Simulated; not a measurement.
Entries from a set of simulations; values are calculated unless marked as measured.

## Cd2Si (model cell, started as cuprite): the cell at rest

Symmetry: Pn-3m, No. 224, cubic system. Conventional cell: a = 5.711 Å, b = 5.711 Å, c = 5.711 Å, α = 90.00°, β = 90.00°, γ = 90.00°. Si has 4 Cd at 2.47 Å nearest. Cd has 2 Si at 2.47 Å nearest. Farther neighbours are not listed.

```xyz
6
Lattice="5.7114 0.0000 0.0000 0.0000 5.7114 0.0000 0.0000 0.0000 5.7114" Properties=species:S:1:pos:R:3 pbc="T T T"
Si    0.0000    0.0000    0.0000
Si    2.8557    2.8557    2.8557
Cd    1.4278    1.4278    1.4278
Cd    4.2835    4.2835    1.4278
Cd    4.2835    1.4278    4.2835
Cd    1.4278    4.2835    4.2835
```

```yaml
method: DFT PBEsol, scalar-relativistic, plane waves, PAW
program: unnamed code
settings_of_one_run: cutoff 420 eV, 6×6×6 k-mesh, fixed occupations
cost: 4 runs, 18 s in all on 8 threads of Arm Neoverse V1, shared host (the runs of this entry)
notes: The structure was built from a prototype and need not be the compound’s stable phase. The starting cell was built on a prototype and not taken from a measurement, so the phase need not exist.
space_group_after_relaxation_within_0p01_a: Pn-3m
lattice_constant_a: 5.711 Å
lattice_constant_b: 5.711 Å
lattice_constant_c: 5.711 Å
volume_per_atom: 31.1 Å³
gap_on_the_k_mesh: 0.591 eV
```

The forces vanish by symmetry and the pressure is 0.005 GPa, within the tolerances set. The cell now holds 31.05 Å³/atom. The relaxation keeps the symmetry of its start, so it says nothing on stability against lower symmetry.

[Logs are printed without paths, hosts, clocks, repeated set-up lines and the standing remarks that a program may print on its own settings, such as how far it seeks lower states.]

[Hosts, paths, dates, database ids (printed as entryN), source tags and the programs' standing remarks are cut or masked in the printed files.]
